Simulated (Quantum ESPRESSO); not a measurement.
# Al2O3(0001), one Al layer on each face: a series in the number of units, part 12 of 13

Aim: how the results for Al2O3(0001), one Al layer on each face change with the number of units.

Quantum ESPRESSO 7.5; plane-wave DFT, PBE, GBRV ultrasoft pseudopotentials.

So far. Step 17 (Relaxing the ions, 4 units): The relaxation lowers the energy by 244 meV an atom. Step 21 (Relaxation with pw.x, 5 units): The relaxation lowers the energy by 195 meV an atom.

**25. Relaxing the ions, 6 units**

System of this step: Al2O3(0001), one Al layer on each face, 6 units. The cell holds 30 atoms: 12 Al and 18 O. Its edges and angles: a = 4.815 Å, b = 4.815 Å, c = 28.671 Å, α = 90.0°, β = 90.0°, γ = 120.0°. It derives from Al2O3. Vacuum lies along c.

Contents of m4.relax.in:

```
&control
  prefix = 'm4.relax'
  outdir = './out'
  pseudo_dir = './pseudo'
  nstep = 90
  forc_conv_thr = 6e-05
  calculation = 'relax'
  etot_conv_thr = 1e-07
/
&system
  ibrav = 0
  nat = 30
  ntyp = 2
  ecutwfc = 40
  ecutrho = 200
  occupations = 'fixed'
/
&electrons
  conv_thr = 1e-10
  mixing_beta = 0.4
  electron_maxstep = 120
/
&ions
/
ATOMIC_SPECIES
  Al  26.9815  al_pbe_v1.uspp.F.UPF
  O   15.9990  o_pbe_v1.2.uspp.F.UPF
CELL_PARAMETERS angstrom
  4.81477010500000 0.00000000000000 0.00000000000000
  -2.40738505250000 4.16971322504447 0.00000000000000
  0.00000000000000 0.00000000000000 28.67136911275239
ATOMIC_POSITIONS crystal
  Al  0.333333333300 0.666666666700 0.279425352449
  O   0.360666666700 0.333333333300 0.309059342494
  O   0.666666666700 0.027333333300 0.309059342494
  O   0.972666666700 0.639333333300 0.309059342494
  Al  0.000000000000 0.000000000000 0.338693332539
  Al  0.666666666700 0.333333333300 0.355801615451
  O   0.306000000000 0.000000000000 0.385435605496
  O   0.000000000000 0.306000000000 0.385435605496
  O   0.694000000000 0.694000000000 0.385435605496
  Al  0.333333333300 0.666666666700 0.415069595541
  Al  0.000000000000 0.000000000000 0.432177878454
  O   0.027333333300 0.666666666700 0.461811868499
  O   0.333333333300 0.360666666700 0.461811868499
  O   0.639333333300 0.972666666700 0.461811868499
  Al  0.666666666700 0.333333333300 0.491445858544
  Al  0.333333333300 0.666666666700 0.508554141456
  O   0.972666666700 0.333333333300 0.538188131501
  O   0.666666666700 0.639333333300 0.538188131501
  O   0.360666666700 0.027333333300 0.538188131501
  Al  0.000000000000 0.000000000000 0.567822121546
  Al  0.666666666700 0.333333333300 0.584930404459
  O   0.694000000000 0.000000000000 0.614564394504
  O   0.000000000000 0.694000000000 0.614564394504
  O   0.306000000000 0.306000000000 0.614564394504
  Al  0.333333333300 0.666666666700 0.644198384549
  Al  0.000000000000 0.000000000000 0.661306667461
  O   0.639333333300 0.666666666700 0.690940657506
  O   0.333333333300 0.972666666700 0.690940657506
  O   0.027333333300 0.360666666700 0.690940657506
  Al  0.666666666700 0.333333333300 0.720574647551
K_POINTS automatic
  6 6 1 0 0 0
```

On the command line:

```bash
$ OMP_NUM_THREADS=1 mpirun -n 8 pw.x -nk 2 -in m4.relax.in > m4.relax.out
```

What it wrote:

```text
[banner, memory and clock lines left out]
Program PWSCF v.7.5 starts
[...]
Message from routine setup:
[...]
number of electrons       =       144.00
     number of Kohn-Sham states=           72
     kinetic-energy cutoff     =      40.0000  Ry
     charge density cutoff     =     200.0000  Ry
[...]
number of k points=     8
[...]
Dense  grid:   185709 G-vectors     FFT dimensions: (  45,  45, 243)
[...]
negative rho (up, down):  4.773E-04 0.000E+00
     Starting wfcs are  120 randomized atomic wfcs
[...]
negative rho (up, down):  5.132E-04 0.000E+00
[...]
estimated scf accuracy    <       8.23680291 Ry
[...]
negative rho (up, down):  6.670E-04 0.000E+00
[...]
estimated scf accuracy    <       0.34184391 Ry
[...]
negative rho (up, down):  7.508E-04 0.000E+00
[...]
estimated scf accuracy    <       0.43553369 Ry
[...]
negative rho (up, down):  7.826E-04 0.000E+00
[...]
estimated scf accuracy    <       0.12168726 Ry
[...]
negative rho (up, down):  8.635E-04 0.000E+00
[...]
estimated scf accuracy    <       0.14840716 Ry
[...]
negative rho (up, down):  9.049E-04 0.000E+00
[...]
estimated scf accuracy    <       0.01398776 Ry
[...]
negative rho (up, down):  9.435E-04 0.000E+00
[...]
estimated scf accuracy    <       0.00078393 Ry
[...]
negative rho (up, down):  9.833E-04 0.000E+00
[...]
estimated scf accuracy    <       0.00003488 Ry
[...]
negative rho (up, down):  9.919E-04 0.000E+00
[...]
estimated scf accuracy    <       0.00001016 Ry
[...]
negative rho (up, down):  9.984E-04 0.000E+00
[...]
estimated scf accuracy    <       0.00000045 Ry
[...]
negative rho (up, down):  1.002E-03 0.000E+00
[...]
estimated scf accuracy    <       0.00000027 Ry
[...]
negative rho (up, down):  1.003E-03 0.000E+00
[...]
estimated scf accuracy    <       0.00000007 Ry
[...]
negative rho (up, down):  1.004E-03 0.000E+00
[...]
estimated scf accuracy    <       0.00000002 Ry
[...]
negative rho (up, down):  1.004E-03 0.000E+00
[...]
estimated scf accuracy    <          3.4E-09 Ry
[...]
negative rho (up, down):  1.005E-03 0.000E+00
[...]
estimated scf accuracy    <          9.1E-10 Ry
[...]
negative rho (up, down):  1.005E-03 0.000E+00
[...]
estimated scf accuracy    <          1.3E-10 Ry
[...]
negative rho (up, down):  1.005E-03 0.000E+00
[...]
highest occupied level (ev):     1.8600
!    total energy              =    -665.17203074 Ry
     estimated scf accuracy    <          7.1E-11 Ry
[...]
one-electron contribution =   -9818.16573373 Ry
     hartree contribution      =    4981.47594461 Ry
     xc contribution           =    -185.97317607 Ry
     ewald contribution        =    4357.49093445 Ry
     convergence has been achieved in  17 iterations
     negative rho (up, down):  1.005E-03 0.000E+00
[...]
Total force =     0.447158     Total SCF correction =     0.000029
[...]
negative rho (up, down):  2.477E-03 0.000E+00
[...]
negative rho (up, down):  1.381E-03 0.000E+00
[...]
estimated scf accuracy    <       0.02241069 Ry
[...]
negative rho (up, down):  1.137E-03 0.000E+00
[...]
estimated scf accuracy    <       0.00233728 Ry
[...]
negative rho (up, down):  1.088E-03 0.000E+00
[...]
estimated scf accuracy    <       0.00037972 Ry
[...]
negative rho (up, down):  1.070E-03 0.000E+00
[...]
estimated scf accuracy    <       0.00005742 Ry
[...]
negative rho (up, down):  1.065E-03 0.000E+00
[...]
estimated scf accuracy    <       0.00000983 Ry
[...]
negative rho (up, down):  1.064E-03 0.000E+00
[...]
estimated scf accuracy    <       0.00000181 Ry
[...]
negative rho (up, down):  1.064E-03 0.000E+00
[...]
estimated scf accuracy    <       0.00000025 Ry
[...]
negative rho (up, down):  1.065E-03 0.000E+00
[...]
estimated scf accuracy    <       0.00000003 Ry
[...]
negative rho (up, down):  1.066E-03 0.000E+00
[...]
estimated scf accuracy    <          8.3E-09 Ry
[...]
negative rho (up, down):  1.066E-03 0.000E+00
[...]
estimated scf accuracy    <          5.5E-09 Ry
[...]
negative rho (up, down):  1.067E-03 0.000E+00
[...]
estimated scf accuracy    <          1.4E-10 Ry
[...]
negative rho (up, down):  1.067E-03 0.000E+00
[...]
estimated scf accuracy    <          4.0E-10 Ry
[...]
negative rho (up, down):  1.067E-03 0.000E+00
[...]
highest occupied level (ev):     1.3908
!    total energy              =    -665.33696659 Ry
     estimated scf accuracy    <          5.3E-12 Ry
[...]
one-electron contribution =   -9803.77137203 Ry
     hartree contribution      =    4973.94980255 Ry
     xc contribution           =    -186.24440906 Ry
     ewald contribution        =    4350.72901196 Ry
     convergence has been achieved in  13 iterations
     negative rho (up, down):  1.067E-03 0.000E+00
[...]
Total force =     0.290842     Total SCF correction =     0.000007
[...]
negative rho (up, down):  3.965E-03 0.000E+00
[...]
negative rho (up, down):  2.162E-03 0.000E+00
[...]
estimated scf accuracy    <       0.01776788 Ry
[...]
negative rho (up, down):  1.508E-03 0.000E+00
[...]
estimated scf accuracy    <       0.00220891 Ry
[...]
negative rho (up, down):  1.260E-03 0.000E+00
[...]
estimated scf accuracy    <       0.00049293 Ry
[...]
negative rho (up, down):  1.205E-03 0.000E+00
[...]
estimated scf accuracy    <       0.00006858 Ry
[...]
negative rho (up, down):  1.195E-03 0.000E+00
[...]
estimated scf accuracy    <       0.00000955 Ry
[...]
negative rho (up, down):  1.193E-03 0.000E+00
[...]
estimated scf accuracy    <       0.00000092 Ry
[...]
negative rho (up, down):  1.194E-03 0.000E+00
[...]
estimated scf accuracy    <       0.00000023 Ry
[...]
negative rho (up, down):  1.195E-03 0.000E+00
[...]
estimated scf accuracy    <       0.00000004 Ry
[...]
negative rho (up, down):  1.195E-03 0.000E+00
[...]
estimated scf accuracy    <          1.8E-09 Ry
[...]
negative rho (up, down):  1.196E-03 0.000E+00
[...]
estimated scf accuracy    <          2.3E-09 Ry
[...]
negative rho (up, down):  1.196E-03 0.000E+00
[...]
highest occupied level (ev):     0.8919
!    total energy              =    -665.43279660 Ry
     estimated scf accuracy    <          9.7E-11 Ry
[...]
one-electron contribution =   -9787.70763839 Ry
     hartree contribution      =    4964.36075821 Ry
     xc contribution           =    -186.51853267 Ry
     ewald contribution        =    4344.43261625 Ry
     convergence has been achieved in  11 iterations
     negative rho (up, down):  1.196E-03 0.000E+00
[...]
Total force =     0.171876     Total SCF correction =     0.000036
[...]
negative rho (up, down):  1.409E-02 0.000E+00
[...]
negative rho (up, down):  3.615E-03 0.000E+00
[...]
estimated scf accuracy    <       0.01534453 Ry
[...]
negative rho (up, down):  1.704E-03 0.000E+00
[...]
estimated scf accuracy    <       0.00254298 Ry
[...]
negative rho (up, down):  1.301E-03 0.000E+00
[...]
estimated scf accuracy    <       0.00052767 Ry
[...]
negative rho (up, down):  1.245E-03 0.000E+00
[...]
estimated scf accuracy    <       0.00007164 Ry
[...]
negative rho (up, down):  1.233E-03 0.000E+00
[...]
estimated scf accuracy    <       0.00000811 Ry
[...]
negative rho (up, down):  1.230E-03 0.000E+00
[...]
estimated scf accuracy    <       0.00000054 Ry
[...]
negative rho (up, down):  1.230E-03 0.000E+00
[...]
estimated scf accuracy    <       0.00000025 Ry
[...]
negative rho (up, down):  1.231E-03 0.000E+00
[...]
estimated scf accuracy    <       0.00000008 Ry
[...]
negative rho (up, down):  1.231E-03 0.000E+00
[...]
estimated scf accuracy    <          5.2E-09 Ry
[...]
negative rho (up, down):  1.231E-03 0.000E+00
[...]
estimated scf accuracy    <          3.1E-10 Ry
[...]
negative rho (up, down):  1.232E-03 0.000E+00
[...]
estimated scf accuracy    <          1.9E-10 Ry
[...]
negative rho (up, down):  1.232E-03 0.000E+00
[...]
highest occupied level (ev):     0.4402
!    total energy              =    -665.48993662 Ry
     estimated scf accuracy    <          8.0E-12 Ry
[...]
one-electron contribution =   -9778.69805606 Ry
     hartree contribution      =    4957.74622295 Ry
     xc contribution           =    -186.69864866 Ry
     ewald contribution        =    4342.16054516 Ry
     convergence has been achieved in  12 iterations
     negative rho (up, down):  1.232E-03 0.000E+00
[...]
Total force =     0.131377     Total SCF correction =     0.000008
[...]
negative rho (up, down):  1.488E-02 0.000E+00
[...]
negative rho (up, down):  4.111E-03 0.000E+00
[...]
estimated scf accuracy    <       0.01826398 Ry
[...]
negative rho (up, down):  1.741E-03 0.000E+00
[...]
estimated scf accuracy    <       0.00272833 Ry
[...]
negative rho (up, down):  1.330E-03 0.000E+00
[...]
estimated scf accuracy    <       0.00043879 Ry
[...]
negative rho (up, down):  1.253E-03 0.000E+00
[...]
estimated scf accuracy    <       0.00008416 Ry
[...]
negative rho (up, down):  1.239E-03 0.000E+00
[...]
estimated scf accuracy    <       0.00001000 Ry
[...]
negative rho (up, down):  1.235E-03 0.000E+00
[...]
estimated scf accuracy    <       0.00000156 Ry
[...]
negative rho (up, down):  1.235E-03 0.000E+00
[...]
estimated scf accuracy    <       0.00000026 Ry
[...]
negative rho (up, down):  1.235E-03 0.000E+00
[...]
estimated scf accuracy    <       0.00000027 Ry
[...]
negative rho (up, down):  1.236E-03 0.000E+00
[...]
estimated scf accuracy    <          1.4E-09 Ry
[...]
negative rho (up, down):  1.236E-03 0.000E+00
[...]
estimated scf accuracy    <          8.1E-09 Ry
[...]
negative rho (up, down):  1.236E-03 0.000E+00
[...]
estimated scf accuracy    <          3.2E-10 Ry
[...]
negative rho (up, down):  1.237E-03 0.000E+00
[...]
highest occupied level (ev):     0.0233
!    total energy              =    -665.51791510 Ry
     estimated scf accuracy    <          8.2E-11 Ry
[...]
one-electron contribution =   -9776.06012462 Ry
     hartree contribution      =    4954.30957110 Ry
     xc contribution           =    -186.74501559 Ry
     ewald contribution        =    4342.97765400 Ry
     convergence has been achieved in  12 iterations
     negative rho (up, down):  1.237E-03 0.000E+00
[...]
Total force =     0.072604     Total SCF correction =     0.000031
[...]
negative rho (up, down):  2.350E-03 0.000E+00
[...]
negative rho (up, down):  1.628E-03 0.000E+00
[...]
estimated scf accuracy    <       0.00303862 Ry
[...]
negative rho (up, down):  1.348E-03 0.000E+00
[...]
estimated scf accuracy    <       0.00050071 Ry
[...]
negative rho (up, down):  1.293E-03 0.000E+00
[...]
estimated scf accuracy    <       0.00008012 Ry
[...]
negative rho (up, down):  1.269E-03 0.000E+00
[...]
estimated scf accuracy    <       0.00001355 Ry
[...]
negative rho (up, down):  1.265E-03 0.000E+00
[...]
estimated scf accuracy    <       0.00000175 Ry
[...]
negative rho (up, down):  1.265E-03 0.000E+00
[...]
estimated scf accuracy    <       0.00000025 Ry
[...]
negative rho (up, down):  1.265E-03 0.000E+00
[...]
estimated scf accuracy    <       0.00000003 Ry
[...]
negative rho (up, down):  1.266E-03 0.000E+00
[...]
estimated scf accuracy    <       0.00000002 Ry
[...]
negative rho (up, down):  1.266E-03 0.000E+00
[...]
estimated scf accuracy    <          6.5E-09 Ry
[...]
negative rho (up, down):  1.266E-03 0.000E+00
[...]
estimated scf accuracy    <          1.7E-10 Ry
[...]
negative rho (up, down):  1.266E-03 0.000E+00
[...]
highest occupied level (ev):    -0.1489
!    total energy              =    -665.52400621 Ry
[...]
negative rho (up, down):  1.326E-03 0.000E+00
[...]
estimated scf accuracy    <          1.7E-10 Ry
[...]
negative rho (up, down):  1.326E-03 0.000E+00
[...]
estimated scf accuracy    <          9.2E-11 Ry
[...]
negative rho (up, down):  1.326E-03 0.000E+00
[...]
highest occupied level (ev):    -0.2229
!    total energy              =    -665.53035883 Ry
     estimated scf accuracy    <          2.5E-12 Ry
[...]
one-electron contribution =   -9950.76298196 Ry
     hartree contribution      =    5040.46499859 Ry
     xc contribution           =    -186.96049737 Ry
     ewald contribution        =    4431.72812191 Ry
     convergence has been achieved in   9 iterations
     negative rho (up, down):  1.326E-03 0.000E+00
[...]
Total force =     0.004860     Total SCF correction =     0.000002
[...]
negative rho (up, down):  1.323E-03 0.000E+00
[...]
negative rho (up, down):  1.323E-03 0.000E+00
[...]
estimated scf accuracy    <       0.00002126 Ry
[...]
negative rho (up, down):  1.323E-03 0.000E+00
[...]
estimated scf accuracy    <       0.00000281 Ry
[...]
negative rho (up, down):  1.323E-03 0.000E+00
[...]
estimated scf accuracy    <       0.00000034 Ry
[...]
negative rho (up, down):  1.323E-03 0.000E+00
[...]
estimated scf accuracy    <       0.00000004 Ry
[...]
negative rho (up, down):  1.323E-03 0.000E+00
[...]
estimated scf accuracy    <          4.3E-09 Ry
[...]
negative rho (up, down):  1.323E-03 0.000E+00
[...]
estimated scf accuracy    <          4.7E-10 Ry
[...]
negative rho (up, down):  1.323E-03 0.000E+00
[...]
estimated scf accuracy    <          3.5E-11 Ry
[...]
negative rho (up, down):  1.324E-03 0.000E+00
[...]
```

Elapsed: 28 min, on 8 MPI ranks of Arm Neoverse N1, shared host; peak memory 1.4 GiB.

Relaxation path (22 of 23):

| step | energy less that of the first step (eV) | largest force (eV/Å) |
| --- | --- | --- |
| 1 | 0.0000 | 6.6459 |
| 2 | -2.2441 | 4.6656 |
| 3 | -3.5479 | 2.3224 |
| 4 | -4.3253 | 1.1726 |
| 5 | -4.7060 | 0.5790 |
| 6 | -4.7889 | 0.4146 |
| 7 | -4.8306 | 0.2523 |
| 8 | -4.8434 | 0.1548 |
| 9 | -4.8494 | 0.1502 |
| 10 | -4.8542 | 0.1258 |
| 11 | -4.8584 | 0.1032 |
| 13 | -4.8678 | 0.0833 |
| 14 | -4.8716 | 0.0738 |
| 15 | -4.8736 | 0.0650 |
| 16 | -4.8746 | 0.0517 |
| 17 | -4.8753 | 0.0435 |
| 18 | -4.8758 | 0.0280 |
| 19 | -4.8759 | 0.0120 |
| 20 | -4.8760 | 0.0071 |
| 21 | -4.8760 | 0.0031 |
| 22 | -4.8760 | 0.0016 |
| 23 | -4.8760 | 0.0006 |

The atoms that moved most (Å):

| atom | dx | dy | dz | length |
| --- | --- | --- | --- | --- |
| Al1 | 0.000 | 0.000 | 0.742 | 0.742 |
| Al30 | 0.000 | 0.000 | -0.742 | 0.742 |
| Al6 | 0.000 | 0.000 | -0.190 | 0.190 |
| Al25 | 0.000 | 0.000 | 0.190 | 0.190 |
| O29 | 0.032 | -0.073 | 0.001 | 0.080 |
| O4 | -0.032 | 0.073 | -0.001 | 0.080 |
| O27 | 0.047 | 0.064 | 0.001 | 0.080 |
| O2 | -0.047 | -0.064 | -0.001 | 0.080 |

The relaxed structure:

```cif
data_structure
_symmetry_space_group_name_H-M 'P 1'
_symmetry_Int_Tables_number 1
_cell_length_a 4.8148
_cell_length_b 4.8148
_cell_length_c 28.6714
_cell_angle_alpha 90.000
_cell_angle_beta 90.000
_cell_angle_gamma 120.000
_cell_volume 575.61
loop_
_atom_site_label
_atom_site_type_symbol
_atom_site_fract_x
_atom_site_fract_y
_atom_site_fract_z
_atom_site_occupancy
Al1 Al 0.33333 0.66667 0.30531 1
O2 O 0.34322 0.31791 0.30901 1
O3 O 0.68209 0.02531 0.30901 1
O4 O 0.97469 0.65678 0.30901 1
Al5 Al 0.00000 0.00000 0.33974 1
Al6 Al 0.66667 0.33333 0.34919 1
O7 O 0.31069 0.99897 0.38480 1
O8 O 0.00103 0.31172 0.38480 1
O9 O 0.68828 0.68931 0.38480 1
Al10 Al 0.33333 0.66667 0.41595 1
Al11 Al 0.00000 0.00000 0.43178 1
O12 O 0.02768 0.66802 0.46182 1
O13 O 0.33198 0.35965 0.46182 1
O14 O 0.64035 0.97232 0.46182 1
Al15 Al 0.66667 0.33333 0.49075 1
Al16 Al 0.33333 0.66667 0.50925 1
O17 O 0.97232 0.33198 0.53818 1
O18 O 0.66802 0.64035 0.53818 1
O19 O 0.35965 0.02768 0.53818 1
Al20 Al 0.00000 0.00000 0.56822 1
Al21 Al 0.66667 0.33333 0.58405 1
O22 O 0.68931 0.00103 0.61520 1
O23 O 0.99897 0.68828 0.61520 1
O24 O 0.31172 0.31069 0.61520 1
Al25 Al 0.33333 0.66667 0.65081 1
Al26 Al 0.00000 0.00000 0.66026 1
O27 O 0.65678 0.68209 0.69099 1
O28 O 0.31791 0.97469 0.69099 1
O29 O 0.02531 0.34322 0.69099 1
Al30 Al 0.66667 0.33333 0.69469 1
```

The relaxation lowers the energy by 163 meV an atom.

Numbers from this step:

* free energy: -9055.0025 eV
* valence top, on the run's zero: -0.221 eV

(Continued in part 13 of 13.)

[Logs are printed without paths, hosts, clocks, repeated set-up lines and the standing remarks that a program may print on its own settings, such as how far it seeks lower states.]

[Hosts, paths, dates, database ids (printed as entryN), source tags and the programs' standing remarks are cut or masked in the printed files.]

[Maps of the electrostatic potential energy from the unnamed code leave out the sawtooth potential of an applied field or a dipole correction, so their vacuum need not be flat; planar profiles and work functions include it.]
